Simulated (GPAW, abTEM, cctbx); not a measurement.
# MgCo3C: the scripts behind a bonding study

Short scripts, each with its output. The structure was built from the perovskite structure type, with a starting volume within about 10 % of a database entry's, and then relaxed; it need not be the stable form.

### 1. Relax the structure

```text
cell
1.0
     3.893001290    0.000000000    0.000000000
     0.000000000    3.893001290    0.000000000
     0.000000000    0.000000000    3.893001290
Mg C Co
1 1 3
Direct
0.000000000 0.000000000 0.000000000
0.500000000 0.500000000 0.500000000
0.000000000 0.500000000 0.500000000
0.500000000 0.000000000 0.500000000
0.500000000 0.500000000 0.000000000
```

```python
from ase.constraints import FixSymmetry
from ase.filters import FrechetCellFilter
from ase.io import read, write
from ase.optimize import BFGS
from ase.parallel import parprint
from gpaw import GPAW, PW, FermiDirac

atoms = read("start.vasp")
atoms.set_initial_magnetic_moments([0, 0, 2, 2, 2])
atoms.set_constraint(FixSymmetry(atoms))
atoms.calc = GPAW(mode=PW(670), xc="PBE", kpts={"size": (5, 5, 5), "gamma": True},
                 occupations=FermiDirac(0.1), maxiter=120, symmetry={"tolerance": 1e-5}, txt="relax.txt")
BFGS(FrechetCellFilter(atoms), maxstep=0.15).run(fmax=0.03, steps=40)
parprint("cell  %.4f %.4f %.4f  %.2f %.2f %.2f" % tuple(atoms.cell.cellpar()))
parprint("volume %.3f A^3, largest force %.3f eV/A, largest stress %.2f GPa" % (atoms.get_volume(), abs(atoms.get_forces()).max(), 160.218 * abs(atoms.get_stress()).max()))
atoms.set_constraint()
write("relaxed.vasp", atoms, direct=True)
```

```console
$ OMP_NUM_THREADS=1 mpirun -n 4 gpaw python run.py > gpaw.log
```

```text
      Step        Energy          fmax
BFGS:    0      -35.794484        1.027533
BFGS:    1      -35.837255        0.934403
BFGS:    2      -36.016768        0.142003
BFGS:    3      -36.021188        0.014988
cell  3.7836 3.7836 3.7836  90.00 90.00 90.00
volume 54.164 A^3, largest force 0.000 eV/A, largest stress 0.22 GPa
```

Time: 30 s on 4 cores of INTEL(R) XEON(R) PLATINUM 8581C CPU @ 2.30GHz (Emerald Rapids) (shared host), peak memory 0.9 GiB.

### 2. Build the all-electron density and subtract free atoms

```text
cell
1.0
     3.783595210    0.000000000    0.000000000
     0.000000000    3.783595210    0.000000000
     0.000000000    0.000000000    3.783595210
Co Mg C
3 1 1
Direct
0.000000000 0.500000000 0.500000000
0.500000000 0.000000000 0.500000000
0.500000000 0.500000000 0.000000000
0.000000000 0.000000000 0.000000000
0.500000000 0.500000000 0.500000000
```

```python
import numpy as np
from ase.io import read
from ase.units import Bohr
from gpaw import GPAW, PW, FermiDirac
from gpaw.calculator import GPAW as OldGPAW
from gpaw.mpi import serial_comm, world
from scipy.special import erfc
from scipy.spatial import cKDTree

atoms = read("cell.vasp")
atoms.set_initial_magnetic_moments([2, 2, 2, 0, 0])
atoms.calc = GPAW(mode=PW(550), xc="PBE", kpts={"size": (6, 6, 6), "gamma": True},
                 occupations=FermiDirac(0.1), maxiter=120, symmetry={"tolerance": 1e-5}, txt="scf.txt")
atoms.get_potential_energy()
rho = atoms.calc.get_all_electron_density(gridrefinement=2)
moments = atoms.get_magnetic_moments() if atoms.calc.get_number_of_spins() == 2 else np.zeros(len(atoms))
total = atoms.get_magnetic_moment() if moments.any() else 0.0
if world.rank == 0:
    free = OldGPAW(mode=PW(550), xc="PBE", txt=None, communicator=serial_comm)
    neutral = atoms.copy()
    neutral.set_initial_magnetic_moments(None)
    free.initialize(neutral)
    free.set_positions(neutral)
    drho = rho - free.get_all_electron_density(gridrefinement=2)
    # GPAW starts from confined atoms: exchange their smooth part for that of the datasets' free atoms
    h = np.stack(np.meshgrid(*[np.fft.fftfreq(n, 1 / n) for n in drho.shape], indexing="ij"), -1)
    gabs = np.linalg.norm(h @ atoms.cell.reciprocal(), axis=-1)
    tails = np.fft.fftn(free.get_pseudo_density(gridrefinement=2))
    g, form, v0 = np.linspace(0, gabs.max(), 1500), {}, 0
    for e in set(atoms.symbols):
        idx = atoms.symbols.search(e)
        d = free.setups[idx[0]].data
        r, w = d.rgd.r_g * Bohr, d.rgd.r_g**2 * d.rgd.dr_g
        j0 = np.sinc(2 * g[:, None] * r)
        smooth = sum(f * p**2 for f, p in zip(d.f_j, d.phit_jg)) + np.sqrt(4 * np.pi) * d.nct_g
        full = sum(f * p**2 for f, p in zip(d.f_j, d.phi_jg)) + np.sqrt(4 * np.pi) * d.nc_g
        phase = sum(np.exp(-2j * np.pi * h @ s) for s in atoms.get_scaled_positions()[idx])
        tails -= np.interp(gabs, g, j0 @ (smooth * w)) * phase * drho.size / atoms.get_volume()
        form[e] = j0 @ (full * w)
        v0 += 2 * np.pi / 3 * 14.3996 * (full * w * r**2).sum() * len(idx)  # V A^3
    tails *= 0.5 * erfc((gabs - 1.8) / 0.25)  # the tails differ at long wavelengths alone
    drho += np.fft.ifftn(tails).real  # crystal minus superposed spherical free atoms
    np.save("drho.npy", drho)
    dv = atoms.get_volume() / drho.size
    print("grid", drho.shape, " electrons %.3f" % (rho.sum() * dv), " moved by bonding %.3f e" % (abs(drho).sum() * dv / 2))
    pts = np.indices(drho.shape).reshape(3, -1).T / drho.shape @ atoms.cell
    shifts = (np.indices((3, 3, 3)).reshape(3, -1).T - 1) @ atoms.cell
    images = (atoms.positions[None] + shifts[:, None]).reshape(-1, 3)
    dist, idx = cKDTree(images).query(pts, k=4)
    out = drho.ravel()[dist[:, 0] > 0.5]
    print("deformation density beyond 0.5 A of the nuclei: max %.3f, min %.3f e/A^3" % (out.max(), out.min()))
    tie = dist < dist[:, :1] + 1e-4
    q = -np.bincount((idx % len(atoms))[tie], (drho.ravel()[:, None] / tie.sum(1, keepdims=True) * tie)[tie], len(atoms)) * dv
    print("atom        x       y       z   Voronoi charge  moment")
    for a, s, c, m in zip(atoms, atoms.get_scaled_positions(), q, moments):
        print("%-2s%-3d %7.4f %7.4f %7.4f %10.3f %10.2f" % (a.symbol, a.index + 1, *s, c, m))
    np.savez("free.npz", g=g, **form)
    print("mean inner potential of superposed free atoms %.3f V" % (v0 / atoms.get_volume()))
    print("total magnetic moment %.3f muB" % total)
```

```console
$ OMP_NUM_THREADS=1 mpirun -n 4 gpaw python run.py > gpaw.log
```

```text
grid (42, 42, 42)  electrons 99.000  moved by bonding 0.807 e
deformation density beyond 0.5 A of the nuclei: max 0.490, min -0.159 e/A^3
atom        x       y       z   Voronoi charge  moment
Co1    0.0000  0.5000  0.5000     -0.013       0.36
Co2    0.5000  0.0000  0.5000     -0.013       0.36
Co3    0.5000  0.5000  0.0000     -0.013       0.36
Mg4    0.0000  0.0000  0.0000      0.326      -0.01
C 5    0.5000  0.5000  0.5000     -0.287      -0.02
mean inner potential of superposed free atoms 24.047 V
total magnetic moment 0.961 muB
```

Time: 15 s.

### 3. Fourier-transform the difference

```python
from cctbx import adptbx, crystal, miller, xray
from cctbx.eltbx import tiny_pse
import numpy as np

cs = crystal.symmetry(unit_cell=(3.7836, 3.7836, 3.7836, 90, 90, 90), space_group_symbol='Hall: -P 4 2 3')  # Pm-3m
atoms = [  # label, site, U (iso, or U11 U22 U33 U12 U13 U23 in A^2), occupancy
    ("Co1", (0, 0.5, 0.5), 0.0000, 1),
    ("Mg1", (0, 0, 0), 0.0000, 1),
    ("C1", (0.5, 0.5, 0.5), 0.0000, 1),
]
xs = xray.structure(crystal_symmetry=cs)
for label, site, u, occ in atoms:
    u = adptbx.u_cif_as_u_star(cs.unit_cell(), u) if isinstance(u, tuple) else u
    xs.add_scatterer(xray.scatterer(label, site=site, u=u, occupancy=occ))
xs.scattering_type_registry(table="wk1995")
drho = np.load("drho.npy")
T = np.array([[1, 0, 0], [0, 1, 0], [0, 0, 1]])  # conventional axes in terms of the primitive ones
dF = np.fft.ifftn(drho) * 54.16441  # electrons a conventional cell, indexed by primitive hkl
ms = miller.build_set(cs, anomalous_flag=False, d_min=0.9).sort("resolution")
iam = ms.structure_factors_from_scatterers(xs, algorithm="direct").f_calc()
p1 = xs.expand_to_p1()
z = np.array([tiny_pse.table(sc.scattering_type).atomic_number() for sc in p1.scatterers()])
x = np.array(p1.sites_frac())
free = np.load("free.npz")
print("static structure factors of the conventional cell: F in electrons, V (Mott-Bethe) in volts")
print("   h  k  l      d  |F| table  |F| free   |F| DFT   change   |V| free  |V| DFT  change %")
for h, d, table in list(zip(ms.indices(), ms.d_spacings().data(), iam.data()))[:16]:
    df = dF[tuple(np.rint(np.linalg.solve(T, h)).astype(int))]
    phase = np.exp(2j * np.pi * x @ h)
    f = sum(np.interp(1 / d, free["g"], free[sc.scattering_type]) * p for sc, p in zip(p1.scatterers(), phase))
    fz = (z * phase).sum()
    c = 14.3996 * d * d / (np.pi * cs.unit_cell().volume())
    v0, v1 = abs(fz - f) * c, abs(fz - f - df) * c
    print("%4d%3d%3d %7.4f %9.3f %9.3f %9.3f %8.3f %9.3f %8.3f %8s" % (h + (d, abs(table), abs(f), abs(f + df), abs(f + df) - abs(f), v0, v1, "%.1f" % (100 * (v1 / v0 - 1)) if v0 > 0.02 else "-")))
```

```console
$ python run.py
```

```text
static structure factors of the conventional cell: F in electrons, V (Mott-Bethe) in volts
   h  k  l      d  |F| table  |F| free   |F| DFT   change   |V| free  |V| DFT  change %
   0  1  0  3.7836    18.333    18.300    18.687    0.388     3.271    2.802    -14.4
   0  1  1  2.6754     8.893     8.830     8.835    0.004     0.103    0.100     -2.6
   1  1  1  2.1845    65.439    65.088    64.985   -0.103     8.848    8.890      0.5
   0  2  0  1.8918    67.367    67.007    67.078    0.071     9.689    9.668     -0.2
   0  2  1  1.6921    12.887    12.821    12.887    0.066     1.982    1.966     -0.8
   1  2  1  1.5446     7.476     7.413     7.303   -0.109     0.320    0.343      6.9
   0  2  2  1.3377    54.875    54.711    54.703   -0.008     6.707    6.708      0.0
   1  2  2  1.2612    10.510    10.510    10.484   -0.026     1.412    1.416      0.2
   0  3  0  1.2612    10.510    10.510    10.203   -0.307     1.412    1.453      2.9
   0  3  1  1.1965     6.342     6.334     6.426    0.092     0.323    0.312     -3.4
   1  3  1  1.1408    44.936    44.856    44.867    0.011     4.641    4.640     -0.0
   2  2  2  1.0922    46.850    46.808    46.772   -0.036     5.269    5.273      0.1
   0  3  2  1.0494     9.182     9.203     9.068   -0.135     1.099    1.112      1.1
   1  3  2  1.0112     5.551     5.565     5.617    0.053     0.297    0.293     -1.5
   0  4  0  0.9459    41.213    41.238    41.217   -0.021     4.373    4.375      0.0
   2  3  2  0.9177     8.335     8.358     8.293   -0.065     0.901    0.905      0.5
```

Time: 0.21 s on 1 core of INTEL(R) XEON(R) PLATINUM 8581C CPU @ 2.30GHz (Emerald Rapids) (shared host), peak memory 0.07 GiB.

### 4. Propagate a plane wave with and without the bonding term

```python
import abtem
import numpy as np
from ase.build import make_supercell
from ase.io import read

abtem.config.set({"dask.lazy": False, "fft": "fftw", "diagnostics.progress_bar": False})
M = [[0, 1, 0], [-1, 0, 0], [0, 0, 1]]  # rows: x, y and beam direction in the primitive cell's axes
unit = make_supercell(read("cell.vasp"), M)
unit.set_cell(list(unit.cell.lengths()) + [90, 90, 90], scale_atoms=True)
unit.positions[:, 2] += 0.4729  # keeps atomic planes off the slice boundaries
unit.wrap()
slab = unit * (1, 1, 108)
print(slab.get_chemical_formula(), "| box %.2f x %.2f x %.2f A" % tuple(slab.cell.lengths()))

# change of the potential by bonding, from the DFT deformation density (Poisson's equation term by term)
drho = np.load("drho.npy")
prim = read("cell.vasp")
h = np.stack(np.meshgrid(*[np.fft.fftfreq(n, 1 / n) for n in drho.shape], indexing="ij"), -1).reshape(-1, 3).astype(int)
g2 = ((h @ prim.cell.reciprocal()) ** 2).sum(1)
keep = (g2 > 0) & (g2 < 2.5**2)
shape = (109, 109, 24)
vg = np.zeros(shape, complex)
hm = h[keep] @ np.array(M).T
move = np.exp(-2j * np.pi * hm[:, 2] * (0.4729 / unit.cell[2, 2] - 0.5 / shape[2]))  # the same shift, sampled at mid-points
vg[tuple(hm.T % np.array(shape)[:, None])] = -14.3996 / np.pi * (np.fft.fftn(drho).ravel() / drho.size)[keep] / g2[keep] * move
dV = np.fft.ifftn(vg).real * vg.size
dV = dV.reshape(109, 109, 4, 6).mean(3) * unit.cell[2, 2] / 4  # V A, projected in each slice
dV = np.tile(dV.transpose(2, 0, 1), (108, 1, 1))


def build(atoms):
    p = abtem.Potential(atoms, gpts=(109, 109), slice_thickness=[slab.cell[2, 2] / 432] * 432,
                        parametrization="lobato", projection="infinite", exit_planes=36).build()
    p.array[:] += BONDING * dV
    return p


def potentials():
    yield build(slab)  # atoms at rest


for label, BONDING in (("IAM", 0.0), ("DFT", 1.0)):
    print("=====", label)
    potential = build(slab)
    print("grid", potential.gpts, "slices", potential.num_slices)
    thickness = potential.exit_thicknesses
    wave = abtem.PlaneWave(energy=200000)
    dp = np.mean([wave.multislice(p).diffraction_patterns(max_angle="valid").array for p in potentials()], axis=0)
    hkl = [(0, 0, 0), (1, 0, 0), (1, 1, 0), (2, 0, 0), (2, 1, 0), (2, 2, 0), (3, 0, 0)]
    nx, ny = dp.shape[-2:]
    print("intensity of each beam, fraction of the incident wave")
    print("  t (A)" + "".join("%9s" % " ".join(map(str, h)) for h in hkl) + "  diffuse    total")
    grid = np.zeros((nx, ny), bool)
    grid[nx // 2 % 1::1, ny // 2 % 1::1] = True
    for t, a in list(zip(thickness, dp))[1:]:
        idx = [np.rint(np.array(M) @ np.linalg.solve([[1, 0, 0], [0, 1, 0], [0, 0, 1]], h)).astype(int) for h in hkl]
        print("%7.1f" % t + "".join("%9.5f" % a[nx // 2 + i[0] * 1, ny // 2 + i[1] * 1] for i in idx) + "%9.4f%9.4f" % (a[~grid].sum(), a.sum()))
```

```console
$ python run.py
```

```text
C108Co324Mg108 | box 3.78 x 3.78 x 408.63 A
===== IAM
grid (109, 109) slices 432
intensity of each beam, fraction of the incident wave
  t (A)    0 0 0    1 0 0    1 1 0    2 0 0    2 1 0    2 2 0    3 0 0  diffuse    total
   34.1  0.60177  0.00441  0.00154  0.03933  0.00337  0.01912  0.00242   0.0000   0.9987
   68.1  0.39741  0.01085  0.03329  0.04063  0.00724  0.01175  0.00272   0.0000   0.9956
  102.2  0.40304  0.00689  0.06800  0.02568  0.00385  0.00427  0.00098   0.0000   0.9927
  136.2  0.42591  0.03394  0.02137  0.01702  0.01385  0.00238  0.00333   0.0000   0.9901
  170.3  0.25689  0.06136  0.00415  0.05837  0.00462  0.01849  0.00093   0.0000   0.9861
  204.3  0.04726  0.07026  0.00800  0.05803  0.00684  0.02824  0.00232   0.0000   0.9834
  238.4  0.13947  0.13057  0.01990  0.01541  0.00209  0.00735  0.00033   0.0000   0.9825
  272.4  0.13532  0.10159  0.02879  0.01419  0.00186  0.00537  0.00095   0.0000   0.9801
  306.5  0.10521  0.11645  0.02081  0.02384  0.00076  0.00878  0.00010   0.0000   0.9745
  340.5  0.12117  0.08915  0.00444  0.03738  0.00856  0.01676  0.00144   0.0000   0.9704
  374.6  0.36248  0.05206  0.00696  0.02302  0.00610  0.01081  0.00131   0.0000   0.9665
  408.6  0.45551  0.04152  0.01486  0.00148  0.01265  0.00166  0.00453   0.0000   0.9638
===== DFT
grid (109, 109) slices 432
intensity of each beam, fraction of the incident wave
  t (A)    0 0 0    1 0 0    1 1 0    2 0 0    2 1 0    2 2 0    3 0 0  diffuse    total
   34.1  0.60199  0.00445  0.00136  0.04008  0.00311  0.01958  0.00217   0.0000   0.9987
   68.1  0.38497  0.01457  0.03005  0.04387  0.00695  0.01276  0.00257   0.0000   0.9957
  102.2  0.39365  0.01054  0.06590  0.02840  0.00270  0.00456  0.00051   0.0000   0.9927
  136.2  0.39845  0.03745  0.02543  0.02126  0.01125  0.00343  0.00275   0.0000   0.9903
  170.3  0.23408  0.06863  0.00243  0.06018  0.00391  0.01895  0.00087   0.0000   0.9863
  204.3  0.05447  0.06667  0.00549  0.06911  0.00330  0.03126  0.00104   0.0000   0.9833
  238.4  0.20748  0.11741  0.01238  0.02122  0.00151  0.00873  0.00026   0.0000   0.9826
  272.4  0.22024  0.08742  0.02763  0.01584  0.00154  0.00542  0.00124   0.0000   0.9807
  306.5  0.20244  0.07653  0.02987  0.02706  0.00137  0.00913  0.00024   0.0000   0.9752
  340.5  0.25740  0.05976  0.01077  0.03158  0.00906  0.01325  0.00173   0.0000   0.9701
  374.6  0.52492  0.01853  0.00450  0.01548  0.00840  0.00813  0.00231   0.0000   0.9656
  408.6  0.63287  0.01426  0.01204  0.00019  0.00879  0.00100  0.00324   0.0000   0.9624
```

Time: 8.8 s.

[Outputs are excerpts: Python notices, other lines and further rows are left out; steps that failed or that the build refused (PBEsol, TPSS) are not shown.]

[Logs are printed without paths, hosts, clocks, repeated set-up lines and the standing remarks that a program may print on its own settings, such as how far it seeks lower states.]
